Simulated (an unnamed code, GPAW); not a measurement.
# STM contrast on CO/Ru(0001), part 3 of 4

Aim: Tersoff-Hamann images of CO/Ru(0001) at several biases.

GPAW 26.7.0 and the unnamed code; unnamed-code plane waves; slab in vacuum with a dipole correction, relaxation (the session's first sound run).

So far, upper work function (eV): step 2 (relaxing the atoms) 7.50.

### Step 3. Plane waves, PBE (continued)

Level of this step: GPAW, PAW setups; slab in vacuum (GPAW).

Tip height over the top atom over a1 and a2. Sample bias 1.5 V, constant current at the mean current 3.0 Å over the top atom.

Ten even steps from '_' (2.79 Å) to '@' (3.07 Å):
```
%%%%%%%%%%%%##%%%%##%%%%%%%%
%%%%%%%%%%%%%%%%%%%%%%%%%%%%
%%%%%%%%%%%%%%%%%%%%%%%%%%%%
############%%##########%%##
##++****++##################
##++======++######%%%%%%####
##++--::::--++####%%%%%%%%##
##++--......--++##%%%%%%%%%%
%%**--..____..--**%%%%%%%%%%
%%##++::..__..::++##%%%%%%%%
%%%%##==::....::==##%%%%@@@@
%%%%@@%%==::::::==%%@@%%%%@@
%%%%@@@@##========##@@@@%%%%
%%%%@@@@%%##******##%%@@@@%%
```
Columns: a1 from 0 to 0.929; rows upwards: a2 from 0 to 0.929.

Local density of states summed over the bias window over a1 and a2. Sample bias 1.5 V, constant height 3.0 Å over the top atom.

Ten even steps from '0' (2.34 × 1e-7 arbitrary) to '9' (5.55 × 1e-7 arbitrary):
```
77887766667788
77788877777888
67768877667788
55655776666677
54554566666666
54444456677766
64322346667766
64210124667776
65310013567887
76410001467898
86631001366899
87763111367789
98886433468889
88876555556788
```
Columns: a1 from 0 to 0.929; rows upwards: a2 from 0 to 0.929.

Force by atom:

```
atom  x (eV/Å)  y (eV/Å)  z (eV/Å)   size
 Ru1     0.000     0.001     0.547  0.547
 Ru2     0.000    -0.002    -0.530  0.530
 Ru3     0.000     0.001     0.012  0.012
 Ru4     0.000    -0.004    -0.052  0.052
  C5     0.000    -0.010    -0.261  0.261
  O6     0.000     0.016     0.342  0.342
```

The potential is flat to 0.002 eV/Å where it is read, so the vacuum is wide enough. The geometry is the other program's minimum; here the largest force on a free atom is 0.34 eV/Å.

### Step 4. A second plane-wave code

A second program with its own datasets checks the number independently.

This step: unnamed-code plane waves; slab in vacuum with a dipole correction (unnamed code).

The input, input.yaml:

```yaml
crystal:
  lattice:
    - [2.7, 0.0, 0.0]
    - [1.35, 2.3382685902, 0.0]
    - [0.0, 0.0, 23.3375563771]
  atoms:
    - { symbol: Ru, position: [0.6666666666, 0.6666666667, 0.2999457135] }
    - { symbol: Ru, position: [0.0, 0.0, 0.3915748441] }
    - { symbol: Ru, position: [0.6658693322, 0.6682613356, 0.4819816427] }
    - { symbol: Ru, position: [-0.01867258, 0.03734516, 0.5779575725] }
    - { symbol: C, position: [0.3766996691, 0.2466006617, 0.6430578107] }
    - { symbol: O, position: [0.3646135919, 0.2707728162, 0.6931006141] }
kpoints:
  mp_grid: { grid: [13, 13, 1] }
hamiltonian:
  xc: pbe
scf:
  occupations: { method: fermi_dirac, width: 0.1 }
efield:
  axis: 3
  dipole_correction: true
  ramp_width: 0.05
output:
  forces: true
  band_densities:
    - { e_range: [-2.0, 0] }
    - { e_range: [-1.0, 0] }
    - { e_range: [0, 1.5] }
  write_potential: true
  write_density: true
  volumetric_format: npy
  elf: true
```

Started as:

```bash
$ dft run input.yaml --threads 2 --pin off --max-ram 4096MiB --backend cpu --events-out ev --progress --plain --runs-dir out
```

Numbers of over 12 decimals in the logs are rounded to 6 here.

Output:

```text
[...]
Crystal: 6 atoms, lattice volume = 147.338 Å³
Basis set: ecut = 420 eV, 2915 PW (Γ), exchange–correlation on 40×40×320 points (8 copies of the dense FFT grid, shifted against one another)
Bands: 45, of which v1, the nominal top of the filled ones, is band 37 counted from 1 (36 counted from 0)
Symmetry: 2 space group operations
[...]
k-points: 49 of 169 (time reversal used)
[...]
SCF iter   1: F=—  HF=-24330.864423 eV  |F-HF|=—  |Δ(HF+E_count)|=         —  Δρ=2.93e-2  dr2=2.42e1  ethr=1.77e-3  p=-0.033 e·Å  D=-4.08e-2 V/Å  ΔV_dip=0.95 eV  dr2_dipole=1.23e1  V_vac-E_F(+/−)=6.01/5.06 eV  ⟨swp⟩=8.4  Hψ=9908  notcnv=0
[...]
SCF iter   9: F=-24330.483730 eV  HF=-24330.483730 eV  |F-HF|=2.36e-8  |Δ(HF+E_count)|=   7.50e-7  Δρ=5.38e-6  dr2=8.62e-8  ethr=1.35e-10  p=-0.085 e·Å  D=-1.05e-1 V/Å  ΔV_dip=2.44 eV  dr2_dipole=4.26e-8  V_vac-E_F(+/−)=7.50/5.06 eV  ⟨swp⟩=15.1  Hψ=20289  notcnv=0
SCF 1 converged in 9 iterations: F = -24330.483730 eV  dr2 = 8.62e-8
[...]
NSCF: frozen V_eff on 39 k-points
efield: sawtooth ramp at fractional position 0.9715 (kept from the solve that this one continues, or follows in the run), width 0.0500; the density the first Hamiltonian is built on has a dipole p = -0.085 e·Å; the dipole correction subtracts the counter field D = -1.05e-1 V/Å, which shifts the + side's vacuum level by +2.44 eV against the − side's; the planar-averaged density in the ramp window peaks in size at 6.0e-6 e/Å³
[...]
SCF converged after 9 iterations
Free energy (F): -24330.483730 eV
[...]
Internal energy: -24330.355090 eV  (E = F + TS)
E sigma→0 (E₀):  -24330.419410 eV
Entropy (-TS):   -0.128639 eV (-21.440 meV/atom)
Fermi energy:    6.109461 eV
Dipole field:    D = -0.104350 V/Å  (p = -0.084966 e·Å, saw-weighted, corrected)
Work function:   Φ+ = 7.4958 eV   Φ− = 5.0605 eV
[...]
--- Forces (eV/Å), atoms counted from 1 ---
  atom   1  Ru     0.00000000     0.00256973     0.53348904
  atom   2  Ru    -0.00000000    -0.00288280    -0.53338486
  atom   3  Ru    -0.00000000     0.00036503    -0.00039307
  atom   4  Ru     0.00000000    -0.00026611    -0.00017601
  atom   5  C      0.00000000    -0.00010001    -0.00000082
  atom   6  O      0.00000000     0.00031296     0.00043089
  max |Σ_I F_I| component: 3.48e-5 eV/Å
--- Band table (eV; the first three rows and the last of 49) ---
  k-point 0: bands = [... 33 lower, 4.1502, 4.1623, 4.8759, 5.2154, 5.2791, 5.9279, 6.1367, 6.7006, ... 4 higher]
  k-point 1: bands = [... 33 lower, 4.0479, 4.2989, 4.6314, 5.1037, 5.1978, 5.8925, 5.8982, 6.2625, ... 4 higher]
  k-point 2: bands = [... 33 lower, 4.2383, 4.3848, 4.6655, 4.7758, 5.1486, 5.4679, 5.8287, 6.4461, ... 4 higher]
  k-point 48: bands = [... 33 lower, 4.6383, 5.1699, 5.5343, 6.4206, 6.6177, 7.2813, 7.6754, 8.5631, ... 4 higher]
--- Band densities, each state counted as filled ---
  window                                       electrons  max residual (eV)  cut levels
  e_range: [-2, 0]                             11.005917             2.1e-6           0
  e_range: [-1, 0]                              4.934911             1.7e-6           0
  e_range: [0, 1.5]                             8.071006             4.6e-4           0
```

Wall time 15 s (2 threads of Intel Xeon 6975P-C (Granite Rapids), shared host); peak memory 0.65 GiB.

Numbers from this step:

```
upper work function            : 7.496 eV
lower work function            : 5.060 eV
dipole along the normal        : -0.08497 e·Å
dipole field                   : -0.1044 V/Å
vacuum level above             : 13.61 eV
vacuum level below             : 11.17 eV
corrugation e range -2 0 3     : 0.2878 Å
decay e range -2 0             : 1.847 Å⁻¹
apparent barrier e range -2 0  : 13.00 eV, hbar² kappa² / 2m (holds the in-plane momentum too)
corrugation e range -1 0 3     : 0.4224 Å
decay e range -1 0             : 1.865 Å⁻¹
apparent barrier e range -1 0  : 13.25 eV, hbar² kappa² / 2m (holds the in-plane momentum too)
corrugation e range 0 1.5 3    : 0.2518 Å
decay e range 0 1.5            : 1.578 Å⁻¹
apparent barrier e range 0 1.5 : 9.484 eV, hbar² kappa² / 2m (holds the in-plane momentum too)
```

The electrostatic potential energy of an electron (with the applied field's), less the Fermi level, planar mean oscillates, so the rows of the table below give means over windows of 2.11 Å about each position, cut where the curve ends. Its maxima inside the range that stand out by 2 % of the span (Å: eV): 8.0: -1.90, 10.2: -2.30, 12.4: -1.06, 14.4: -4.93, 15.6: -2.42, 19.5: 7.50. Its minima: 7.0: -28.5, 9.2: -28.7, 11.2: -28.7, 13.4: -28.6, 15.0: -11.1, 16.0: -5.40.

Table of electrostatic potential energy of an electron (with the applied field's), less the Fermi level, planar mean by z; means over each step:

```
z (Å)  electrostatic potential energy of an electron (with the applied field's), less the Fermi level, planar mean (eV)
 1.05                                                                                                              5.18
 3.17                                                                                                              5.05
 5.28                                                                                                              2.70
 7.39                                                                                                             -14.6
 9.50                                                                                                             -15.1
11.61                                                                                                             -14.5
13.72                                                                                                             -15.9
15.83                                                                                                             -4.35
17.94                                                                                                              7.28
20.05                                                                                                              7.50
22.16                                                                                                              7.36
```

The valence density, planar mean by z:

```
z (Å)  valence density, planar mean (e/Å³)
  3.0                               8.9e-5
  3.5                               3.2e-4
  4.0                              0.00115
  4.5                              0.00405
  5.0                               0.0145
  5.5                               0.0514
  6.0                                0.205
  6.5                                 1.17
  7.0                                 2.20
  7.5                                 1.19
  8.0                                0.389
  8.5                                0.801
  9.0                                 2.10
  9.5                                 1.60
 10.0                                0.471
 10.5                                0.586
 11.0                                 1.90
 11.5                                 1.90
 12.0                                0.560
 12.5                                0.351
 13.0                                 1.22
 13.5                                 2.18
 14.0                                 1.17
 14.5                                0.548
 15.0                                0.505
 15.5                                0.537
 16.0                                0.949
 16.5                                0.711
 17.0                                0.112
 17.5                               0.0128
 18.0                              0.00163
 18.5                               2.1e-4
```

E_range_-2_0. The planar mean of the window's density by height over the top atom:

```
height over the top atom (Å)  planar mean of the window's density (e/Å³)
                        1.50                                      4.3e-4
                        1.70                                      1.9e-4
                        1.90                                      8.5e-5
                        2.10                                      3.8e-5
                        2.30                                      1.7e-5
                        2.50                                      7.9e-6
                        2.70                                      3.6e-6
                        2.90                                      1.7e-6
                        3.10                                      7.8e-7
                        3.30                                      3.6e-7
                        3.50                                      1.7e-7
                        3.70                                      8.1e-8
                        3.90                                      3.8e-8
                        4.10                                      1.8e-8
                        4.30                                      8.8e-9
                        4.50                                      4.3e-9
                        4.70                                      2.1e-9
                        4.90                                      1.0e-9
                        5.10                                     5.1e-10
                        5.30                                     3.1e-10
                        5.50                                     2.7e-10
                        5.70                                     3.8e-10
                        5.90                                     6.6e-10
```

Density over a1 and a2. Constant height 3 Å over the top atom, window e_range_-2_0.

Ten even steps from '_' (0.51 × 1e-6 e/Å³) to '@' (1.53 × 1e-6 e/Å³):
```
%%%%%%####****++============++****####%%
%%%%%%######****++++++++++++++****######
##############********************######
########################################
************############################
******++********####%%%%%%%%%%%%%%####**
**++++++++++++****##%%%%%%@@@@%%%%%%##**
**++==========++**####%%@@@@@@@@@@%%####
**++==--------==++**##%%%%@@@@@@@@%%%%##
**++==--::::::--==++**##%%@@@@@@@@@@%%##
**++==--::....::--==++**##%%@@@@@@@@%%##
##++==::....__....::==++##%%@@@@@@@@@@%%
##**==--..________..--==**##%%@@@@@@@@%%
##**++--::..______..::--++**##%%@@@@@@%%
%%##++==::..________..::==++##%%@@@@@@@@
%%##**++--::..______..::--++**##%%@@@@@@
%%%%##++==--....____....--==++##%%%%@@@@
%%%%##**++==--::......::--==++**##%%%%@@
%%%%%%##**++==--::::::::--==++**##%%%%%%
%%%%%%##****++==----------==++****##%%%%
```
Columns: a1 from 0 to 0.95; rows upwards: a2 from 0 to 0.95.

Tip height over the top atom over a1 and a2. Constant current at the density 1.140e-06 e/Å^3, window e_range_-2_0.

Ten even steps from '_' (2.79 Å) to '@' (3.08 Å):
```
%%%%%%%%%%####****++++++++****####%%%%%%
%%%%%%%%%%%%######**********######%%%%%%
%%%%%%%%%%%%%%####################%%%%%%
%%%%%%%%%%%%%%%%%%%%%%%%%%%%%%%%%%%%%%%%
############%%%%%%%%%%%%%%%%%%%%%%%%%%%%
################%%%%%%%%@@@@@@%%%%%%%%##
####********######%%%%@@@@@@@@@@@@%%%%##
##****++++++****##%%%%@@@@@@@@@@@@@@%%%%
##**++++====++++**##%%%%@@@@@@@@@@@@%%%%
##**++==------==++**##%%@@@@@@@@@@@@@@%%
##**++==--::::--==++**##%%@@@@@@@@@@@@%%
%%##++==::......::==++##%%%%@@@@@@@@@@%%
%%##**==--..____..--==**##%%@@@@@@@@@@@@
%%##**++--..______..--++**##%%@@@@@@@@@@
%%%%##++==::________::==++##%%%%@@@@@@@@
@@%%##**++--..______..--++**##%%@@@@@@@@
@@%%%%##++==--........--==++##%%%%@@@@@@
@@%%%%##**++==--::::::--==++**##%%%%@@@@
@@@@%%%%##**++==--------==++**##%%%%@@@@
@@@@%%%%####**++++======++++**####%%%%@@
```
Columns: a1 from 0 to 0.95; rows upwards: a2 from 0 to 0.95.

E_range_-1_0. Planar mean of the window's density against height over the top atom:

```
height over the top atom (Å)  planar mean of the window's density (e/Å³)
                        1.50                                      2.3e-4
                        1.70                                      1.0e-4
                        1.90                                      4.6e-5
                        2.10                                      2.1e-5
                        2.30                                      9.5e-6
                        2.50                                      4.3e-6
                        2.70                                      2.0e-6
                        2.90                                      9.2e-7
                        3.10                                      4.2e-7
                        3.30                                      2.0e-7
                        3.50                                      9.2e-8
                        3.70                                      4.3e-8
                        3.90                                      2.1e-8
                        4.10                                      9.8e-9
                        4.30                                      4.7e-9
                        4.50                                      2.2e-9
                        4.70                                      1.1e-9
                        4.90                                     5.2e-10
                        5.10                                     2.7e-10
                        5.30                                     1.7e-10
                        5.50                                     1.9e-10
                        5.70                                     3.0e-10
                        5.90                                     5.5e-10
```

Density over a1 and a2. Constant height 3 Å over the top atom, window e_range_-1_0.

Values in units of 1e-7 e/Å³, 12 rows by 16 columns, each cell a mean:
```
8.6 8.5 8.3 7.8 7.1 6.3 5.6 5.1 4.7 4.8 5.1 5.6 6.5 7.2 7.8 8.3
8.0 8.0 8.0 7.8 7.4 7.0 6.5 6.1 5.8 5.7 5.8 6.0 6.5 6.9 7.4 7.7
7.3 7.3 7.3 7.3 7.2 7.1 6.9 6.8 6.6 6.5 6.5 6.6 6.7 6.9 7.0 7.2
6.5 6.3 6.2 6.2 6.3 6.5 6.7 6.9 7.1 7.2 7.3 7.3 7.2 7.1 7.0 6.7
6.1 5.6 5.2 5.1 5.2 5.5 5.9 6.4 7.0 7.4 7.7 7.8 7.8 7.5 7.1 6.7
6.0 5.2 4.5 4.0 3.9 4.2 4.8 5.5 6.5 7.2 7.8 8.1 8.2 8.0 7.5 6.9
6.3 5.2 4.2 3.3 2.8 2.9 3.3 4.2 5.4 6.4 7.4 8.1 8.5 8.5 8.1 7.4
6.9 5.8 4.5 3.4 2.4 2.1 2.4 3.0 4.3 5.5 6.7 7.7 8.5 8.8 8.6 8.0
7.7 6.6 5.3 3.9 2.7 2.0 1.9 2.3 3.3 4.6 5.9 7.2 8.3 8.8 8.9 8.6
8.5 7.6 6.4 5.1 3.6 2.7 2.2 2.1 2.8 3.8 5.1 6.4 7.8 8.6 9.0 9.0
8.9 8.3 7.4 6.2 4.9 3.8 3.0 2.7 3.0 3.7 4.7 5.9 7.2 8.2 8.8 9.1
8.9 8.6 8.0 7.2 6.1 5.1 4.3 3.7 3.6 4.0 4.7 5.6 6.8 7.7 8.4 8.8
```
Columns: a1 from 0 to 0.95; rows upwards: a2 from 0 to 0.95.

Tip height over the top atom over a1 and a2. Constant current at the density 6.230e-07 e/Å^3, window e_range_-1_0.

Values in Å, 12 rows by 16 columns, each cell a mean:
```
3.08 3.08 3.07 3.06 3.03 3.00 2.97 2.94 2.93 2.93 2.95 2.97 3.01 3.04 3.06 3.07
3.06 3.07 3.06 3.06 3.04 3.03 3.01 2.99 2.98 2.97 2.98 2.99 3.01 3.03 3.04 3.06
3.04 3.04 3.04 3.04 3.04 3.03 3.03 3.02 3.02 3.01 3.01 3.02 3.02 3.03 3.03 3.04
3.01 3.00 3.00 3.00 3.00 3.01 3.02 3.03 3.04 3.04 3.04 3.04 3.04 3.04 3.03 3.02
2.99 2.97 2.95 2.94 2.95 2.96 2.99 3.01 3.03 3.05 3.06 3.06 3.06 3.05 3.04 3.02
2.99 2.95 2.91 2.89 2.88 2.90 2.93 2.97 3.01 3.04 3.06 3.07 3.07 3.07 3.05 3.03
3.00 2.95 2.90 2.84 2.79 2.80 2.84 2.89 2.96 3.01 3.04 3.07 3.08 3.08 3.07 3.04
3.03 2.98 2.92 2.84 2.75 2.72 2.74 2.81 2.90 2.97 3.02 3.06 3.08 3.09 3.08 3.07
3.05 3.01 2.96 2.88 2.78 2.70 2.68 2.74 2.84 2.92 2.99 3.04 3.07 3.09 3.09 3.08
3.08 3.05 3.01 2.95 2.86 2.78 2.72 2.72 2.79 2.87 2.95 3.01 3.06 3.08 3.09 3.09
3.09 3.07 3.04 3.00 2.93 2.87 2.81 2.78 2.81 2.86 2.93 2.98 3.04 3.07 3.09 3.10
3.09 3.08 3.07 3.04 2.99 2.95 2.90 2.86 2.86 2.88 2.92 2.97 3.02 3.05 3.08 3.09
```
Columns: a1 from 0 to 0.95; rows upwards: a2 from 0 to 0.95.

E_range_0_1.5. Planar mean of the window's density against height over the top atom:

```
height over the top atom (Å)  planar mean of the window's density (e/Å³)
                        1.50                                      1.5e-4
                        1.70                                      7.3e-5
                        1.90                                      3.5e-5
                        2.10                                      1.7e-5
                        2.30                                      8.4e-6
                        2.50                                      4.2e-6
                        2.70                                      2.1e-6
                        2.90                                      1.1e-6
                        3.10                                      5.4e-7
                        3.30                                      2.8e-7
                        3.50                                      1.4e-7
                        3.70                                      7.4e-8
                        3.90                                      3.9e-8
                        4.10                                      2.0e-8
                        4.30                                      1.1e-8
                        4.50                                      5.9e-9
                        4.70                                      3.3e-9
                        4.90                                      2.0e-9
                        5.10                                      1.3e-9
                        5.30                                      1.2e-9
                        5.50                                      1.3e-9
                        5.70                                      1.9e-9
                        5.90                                      3.0e-9
```

[end of part 3 of 4]

[Logs are printed without paths, hosts, clocks, repeated set-up lines and the standing remarks that a program may print on its own settings, such as how far it seeks lower states.]

[Hosts, paths, dates, database ids (printed as entryN), source tags and the programs' standing remarks are cut or masked in the printed files.]
